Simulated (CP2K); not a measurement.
# Near-edge X-ray absorption of hydrogen fluoride by TDDFT, part 2 of 3

Wanted: line positions and strengths at the F K edge of hydrogen fluoride.

CP2K 2026.2; core excitations of hydrogen fluoride by linear-response TDDFT with core-valence separation.

So far. Step 6 (Another functional, F K edge): Against PBEh(45%) in aug-cc-pVTZ, the leading line moves by +2.72 eV, to 683.79 eV; the strength of F1's goes from 0.0221 to 0.0243. The next line of F1 over the strength cut lies 3.72 eV higher, against 3.47.

**7. GW2X on another functional, F K edge**

Level of this step: core excitations by linear-response TDDFT with core-valence separation, all-electron GAPW, BHandHLYP, GW2X correction of the core level (CP2K).

Changed: functional from PBEh(45%) to BHandHLYP and GW2X switched on. The orbitals of the earlier run with this functional and basis are copied in, so most of the SCF is skipped.

The input, run.inp:

```
&GLOBAL
  PROJECT mol
  RUN_TYPE ENERGY
  PRINT_LEVEL LOW
  PREFERRED_DIAG_LIBRARY SCALAPACK
&END GLOBAL
&FORCE_EVAL
  &DFT
    BASIS_SET_FILE_NAME EMSL_BASIS_SETS
    POTENTIAL_FILE_NAME POTENTIAL
    AUTO_BASIS RI_XAS MEDIUM
    CHARGE 0
    &MGRID
      CUTOFF 300
      REL_CUTOFF 50
      NGRIDS 5
    &END MGRID
    &QS
      METHOD GAPW
    &END QS
    &POISSON
      PERIODIC NONE
      PSOLVER WAVELET
    &END POISSON
    &SCF
      SCF_GUESS RESTART
      EPS_SCF 1.0E-07
      MAX_SCF 60
    &END SCF
    &XC
      &XC_FUNCTIONAL
        &HYB_GGA_XC_BHANDHLYP
        &END HYB_GGA_XC_BHANDHLYP
      &END XC_FUNCTIONAL
      &HF
        FRACTION 0.5
        &MEMORY
          MAX_MEMORY 3000
        &END MEMORY
      &END HF
    &END XC
    &XAS_TDP
      &DONOR_STATES
        DEFINE_EXCITED BY_INDEX
        ATOM_LIST 1
        STATE_TYPES 1s
        N_SEARCH 1
        LOCALIZE
      &END DONOR_STATES
      TAMM_DANCOFF T
      N_EXCITED 30
      GRID F 150 200
      &KERNEL
        RI_REGION 3
        &XC_FUNCTIONAL
          &HYB_GGA_XC_BHANDHLYP
          &END HYB_GGA_XC_BHANDHLYP
        &END XC_FUNCTIONAL
        &EXACT_EXCHANGE
          FRACTION 0.5
        &END EXACT_EXCHANGE
      &END KERNEL
      &GW2X
      &END GW2X
    &END XAS_TDP
    &LOCALIZE
    &END LOCALIZE
  &END DFT
  &SUBSYS
    &CELL
      ABC 9 9 9
      PERIODIC NONE
    &END CELL
    &TOPOLOGY
      &CENTER_COORDINATES
      &END CENTER_COORDINATES
    &END TOPOLOGY
    &COORD
      F     0.467467   -0.000000   -0.000000
      H    -0.467467    0.000000    0.000000
    &END COORD
    &KIND F
      BASIS_SET aug-cc-pVTZ
      POTENTIAL ALL
    &END KIND
    &KIND H
      BASIS_SET aug-cc-pVTZ
      POTENTIAL ALL
    &END KIND
  &END SUBSYS
&END FORCE_EVAL
```

Command:

```console
$ OMP_NUM_THREADS=2 cp2k.psmp -i run.inp -o run.out
```

Numbers of over 12 decimals in the logs are rounded to 6 here.

The program printed:

```text
 [... SCF ...]
 Total energy:                                              -100.447754
 [...]
  # Start of calculations for donor state of type 1s for atom   1 of kind F
    The following localized MO(s) have been associated with the donor state(s)
    based on the overlap with the components of a minimal STO basis:
                                             Spin   MO index     overlap(sum)
                                                1          1          0.99950
[...]
4                        0.000018
      Final GW2X shift for this donor MO (eV):   1.392430
    Calculations done:
    First singlet XAS excitation energy (eV):                685.179862
    Ionization potentials for XPS (GW2X):                    690.090869
  !===========================================================================!
  !     End of TDDFPT driven X-rays absorption spectroscopy calculations      !
  !===========================================================================!
 ENERGY| Total FORCE_EVAL ( QS ) energy [hartree]           -100.056973
```

Run time: 7.4 s. Hardware: 2 threads of Arm Neoverse V1, shared host; peak memory 0.75 GiB.

The closing ENERGY line (-100.057 Ha) differs from the SCF total energy (-100.448 Ha); it is printed after the GW2X step and isn't used here.

Against PBEh(45%) in aug-cc-pVTZ, the leading line moves by +4.11 eV, to 685.18 eV. The next line of F1 over the strength cut lies 3.72 eV higher, against 3.47.

| atom | GW2X shift (eV) | core ionisation energy (eV) | leading line (eV) | term value (eV) |
| --- | --- | --- | --- | --- |
| F1 | 1.39 | 690.09 | 685.18 | 4.91 |

**8. Another basis, F K edge**

Changed: basis from aug-cc-pVTZ to pc-2.

The input, run.inp:

```
&GLOBAL
  PROJECT mol
  RUN_TYPE ENERGY
  PRINT_LEVEL LOW
  PREFERRED_DIAG_LIBRARY SCALAPACK
&END GLOBAL
&FORCE_EVAL
  &DFT
    BASIS_SET_FILE_NAME EMSL_BASIS_SETS
    POTENTIAL_FILE_NAME POTENTIAL
    AUTO_BASIS RI_XAS MEDIUM
    CHARGE 0
    &MGRID
      CUTOFF 300
      REL_CUTOFF 50
      NGRIDS 5
    &END MGRID
    &QS
      METHOD GAPW
    &END QS
    &POISSON
      PERIODIC NONE
      PSOLVER WAVELET
    &END POISSON
    &SCF
      SCF_GUESS ATOMIC
      EPS_SCF 1.0E-07
      MAX_SCF 60
    &END SCF
    &XC
      &XC_FUNCTIONAL
        &HYB_GGA_XC_PBEH
          _BETA 0.45
        &END HYB_GGA_XC_PBEH
      &END XC_FUNCTIONAL
      &HF
        FRACTION 0.45
        &MEMORY
          MAX_MEMORY 3000
        &END MEMORY
      &END HF
    &END XC
    &XAS_TDP
      &DONOR_STATES
        DEFINE_EXCITED BY_INDEX
        ATOM_LIST 1
        STATE_TYPES 1s
        N_SEARCH 1
        LOCALIZE
      &END DONOR_STATES
      TAMM_DANCOFF T
      N_EXCITED 30
      GRID F 150 200
      &KERNEL
        RI_REGION 3
        &XC_FUNCTIONAL
          &HYB_GGA_XC_PBEH
            _BETA 0.45
          &END HYB_GGA_XC_PBEH
        &END XC_FUNCTIONAL
        &EXACT_EXCHANGE
          FRACTION 0.45
        &END EXACT_EXCHANGE
      &END KERNEL
    &END XAS_TDP
    &LOCALIZE
    &END LOCALIZE
  &END DFT
  &SUBSYS
    &CELL
      ABC 9 9 9
      PERIODIC NONE
    &END CELL
    &TOPOLOGY
      &CENTER_COORDINATES
      &END CENTER_COORDINATES
    &END TOPOLOGY
    &COORD
      F     0.467467   -0.000000   -0.000000
      H    -0.467467    0.000000    0.000000
    &END COORD
    &KIND F
      BASIS_SET pc-2
      POTENTIAL ALL
    &END KIND
    &KIND H
      BASIS_SET pc-2
      POTENTIAL ALL
    &END KIND
  &END SUBSYS
&END FORCE_EVAL
```

The program printed:

```text
 [... SCF ...]
 Total energy:                                              -100.395240
 [...]
  # Start of calculations for donor state of type 1s for atom   1 of kind F
    The following localized MO(s) have been associated with the donor state(s)
    based on the overlap with the components of a minimal STO basis:
                                             Spin   MO index     overlap(sum)
                                                1          1          0.99945
    The next best overlap for spin 1 is 0.00000 for MO with index    1
    Mulliken population analysis retricted to the associated MO(s) yields:
                                                  Spin  MO index     charge
                                                     1         1      1.000
    Calculations done:
    First singlet XAS excitation energy (eV):                680.901566
  !===========================================================================!
  !     End of TDDFPT driven X-rays absorption spectroscopy calculations      !
  !===========================================================================!
 ENERGY| Total FORCE_EVAL ( QS ) energy [hartree]           -100.395240
```

Wall time 10 s (2 threads); peak memory 0.68 GiB; 17 s of CPU time.

Against PBEh(45%) in aug-cc-pVTZ, the leading line moves by -0.17 eV, to 680.90 eV; the strength of F1's goes from 0.0221 to 0.0232. The next line of F1 over the strength cut lies 6.99 eV higher, against 3.47.

| atom | energy (eV) | states | strength, one atom |
| --- | --- | --- | --- |
| F1 (bonded to H) | 680.90 | 1 | 0.0232 |
|  | 687.89 | 1 | 0.0224 |
|  | 691.32 | 2 | 0.0724 |
|  | 692.11 | 1 | 0.0120 |

**9. Another basis, F K edge**

Changed: basis from aug-cc-pVTZ to aug-pc-1.

The input, run.inp:

```
&GLOBAL
  PROJECT mol
  RUN_TYPE ENERGY
  PRINT_LEVEL LOW
  PREFERRED_DIAG_LIBRARY SCALAPACK
&END GLOBAL
&FORCE_EVAL
  &DFT
    BASIS_SET_FILE_NAME EMSL_BASIS_SETS
    POTENTIAL_FILE_NAME POTENTIAL
    AUTO_BASIS RI_XAS MEDIUM
    CHARGE 0
    &MGRID
      CUTOFF 300
      REL_CUTOFF 50
      NGRIDS 5
    &END MGRID
    &QS
      METHOD GAPW
    &END QS
    &POISSON
      PERIODIC NONE
      PSOLVER WAVELET
    &END POISSON
    &SCF
      SCF_GUESS ATOMIC
      EPS_SCF 1.0E-07
      MAX_SCF 60
    &END SCF
    &XC
      &XC_FUNCTIONAL
        &HYB_GGA_XC_PBEH
          _BETA 0.45
        &END HYB_GGA_XC_PBEH
      &END XC_FUNCTIONAL
      &HF
        FRACTION 0.45
        &MEMORY
          MAX_MEMORY 3000
        &END MEMORY
      &END HF
    &END XC
    &XAS_TDP
      &DONOR_STATES
        DEFINE_EXCITED BY_INDEX
        ATOM_LIST 1
        STATE_TYPES 1s
        N_SEARCH 1
        LOCALIZE
      &END DONOR_STATES
      TAMM_DANCOFF T
      N_EXCITED 30
      GRID F 150 200
      &KERNEL
        RI_REGION 3
        &XC_FUNCTIONAL
          &HYB_GGA_XC_PBEH
            _BETA 0.45
          &END HYB_GGA_XC_PBEH
        &END XC_FUNCTIONAL
        &EXACT_EXCHANGE
          FRACTION 0.45
        &END EXACT_EXCHANGE
      &END KERNEL
    &END XAS_TDP
    &LOCALIZE
    &END LOCALIZE
  &END DFT
  &SUBSYS
    &CELL
      ABC 9 9 9
      PERIODIC NONE
    &END CELL
    &TOPOLOGY
      &CENTER_COORDINATES
      &END CENTER_COORDINATES
    &END TOPOLOGY
    &COORD
      F     0.467467   -0.000000   -0.000000
      H    -0.467467    0.000000    0.000000
    &END COORD
    &KIND F
      BASIS_SET aug-pc-1
      POTENTIAL ALL
    &END KIND
    &KIND H
      BASIS_SET aug-pc-1
      POTENTIAL ALL
    &END KIND
  &END SUBSYS
&END FORCE_EVAL
```

The program printed:

```text
 [... SCF ...]
 Total energy:                                              -100.330421
 [...]
  # Start of calculations for donor state of type 1s for atom   1 of kind F
    The following localized MO(s) have been associated with the donor state(s)
    based on the overlap with the components of a minimal STO basis:
                                             Spin   MO index     overlap(sum)
                                                1          1          1.00005
    The next best overlap for spin 1 is 0.00000 for MO with index    1
    Mulliken population analysis retricted to the associated MO(s) yields:
                                                  Spin  MO index     charge
                                                     1         1      1.001
    Calculations done:
    First singlet XAS excitation energy (eV):                680.757849
  !===========================================================================!
  !     End of TDDFPT driven X-rays absorption spectroscopy calculations      !
  !===========================================================================!
 ENERGY| Total FORCE_EVAL ( QS ) energy [hartree]           -100.330421
```

It took 11 s on 2 threads; peak memory 0.67 GiB.

Against PBEh(45%) in aug-cc-pVTZ, the leading line moves by -0.31 eV, to 680.76 eV.

| atom | energy (eV) | states | strength, one atom |
| --- | --- | --- | --- |
| F1 (bonded to H) | 680.76 | 1 | 0.0224 |
|  | 684.26 | 1 | 0.0106 |
|  | 685.21 | 2 | 0.0244 |
|  | 688.11 | 1 | 0.0028 |

**10. Full TDDFT, F K edge**

Changed: the Tamm–Dancoff approximation dropped. The orbitals of the earlier run with this functional and basis are copied in, so most of the SCF is skipped.

The input, run.inp:

```
&GLOBAL
  PROJECT mol
  RUN_TYPE ENERGY
  PRINT_LEVEL LOW
  PREFERRED_DIAG_LIBRARY SCALAPACK
&END GLOBAL
&FORCE_EVAL
  &DFT
    BASIS_SET_FILE_NAME EMSL_BASIS_SETS
    POTENTIAL_FILE_NAME POTENTIAL
    AUTO_BASIS RI_XAS MEDIUM
    CHARGE 0
    &MGRID
      CUTOFF 300
      REL_CUTOFF 50
      NGRIDS 5
    &END MGRID
    &QS
      METHOD GAPW
    &END QS
    &POISSON
      PERIODIC NONE
      PSOLVER WAVELET
    &END POISSON
    &SCF
      SCF_GUESS RESTART
      EPS_SCF 1.0E-07
      MAX_SCF 60
    &END SCF
    &XC
      &XC_FUNCTIONAL
        &HYB_GGA_XC_PBEH
          _BETA 0.45
        &END HYB_GGA_XC_PBEH
      &END XC_FUNCTIONAL
      &HF
        FRACTION 0.45
        &MEMORY
          MAX_MEMORY 3000
        &END MEMORY
      &END HF
    &END XC
    &XAS_TDP
      &DONOR_STATES
        DEFINE_EXCITED BY_INDEX
        ATOM_LIST 1
        STATE_TYPES 1s
        N_SEARCH 1
        LOCALIZE
      &END DONOR_STATES
      TAMM_DANCOFF F
      N_EXCITED 30
      GRID F 150 200
      &KERNEL
        RI_REGION 3
        &XC_FUNCTIONAL
          &HYB_GGA_XC_PBEH
            _BETA 0.45
          &END HYB_GGA_XC_PBEH
        &END XC_FUNCTIONAL
        &EXACT_EXCHANGE
          FRACTION 0.45
        &END EXACT_EXCHANGE
      &END KERNEL
    &END XAS_TDP
    &LOCALIZE
    &END LOCALIZE
  &END DFT
  &SUBSYS
    &CELL
      ABC 9 9 9
      PERIODIC NONE
    &END CELL
    &TOPOLOGY
      &CENTER_COORDINATES
      &END CENTER_COORDINATES
    &END TOPOLOGY
    &COORD
      F     0.467467   -0.000000   -0.000000
      H    -0.467467    0.000000    0.000000
    &END COORD
    &KIND F
      BASIS_SET aug-cc-pVTZ
      POTENTIAL ALL
    &END KIND
    &KIND H
      BASIS_SET aug-cc-pVTZ
      POTENTIAL ALL
    &END KIND
  &END SUBSYS
&END FORCE_EVAL
```

The program printed:

```text
 [... SCF ...]
 Total energy:                                              -100.391487
 [...]
  # Start of calculations for donor state of type 1s for atom   1 of kind F
    The following localized MO(s) have been associated with the donor state(s)
    based on the overlap with the components of a minimal STO basis:
                                             Spin   MO index     overlap(sum)
                                                1          1          0.99948
    The next best overlap for spin 1 is 0.00000 for MO with index    1
    Mulliken population analysis retricted to the associated MO(s) yields:
                                                  Spin  MO index     charge
                                                     1         1      1.000
    Calculations done:
    First singlet XAS excitation energy (eV):                681.069007
  !===========================================================================!
  !     End of TDDFPT driven X-rays absorption spectroscopy calculations      !
  !===========================================================================!
 ENERGY| Total FORCE_EVAL ( QS ) energy [hartree]           -100.391487
```

Run time: 7.1 s. Hardware: 2 threads; peak memory 0.75 GiB; 11 s of CPU time.

Against PBEh(45%) in aug-cc-pVTZ, the leading lines stay where they were.

[end of part 2 of 3]

[Banner, clock and machine lines of the logs are left out without a mark of their own.]

[Logs are printed without paths, hosts, clocks, repeated set-up lines and the standing remarks that a program may print on its own settings, such as how far it seeks lower states.]

[Hosts, paths, dates, database ids (printed as entryN), source tags and the programs' standing remarks are cut or masked in the printed files.]
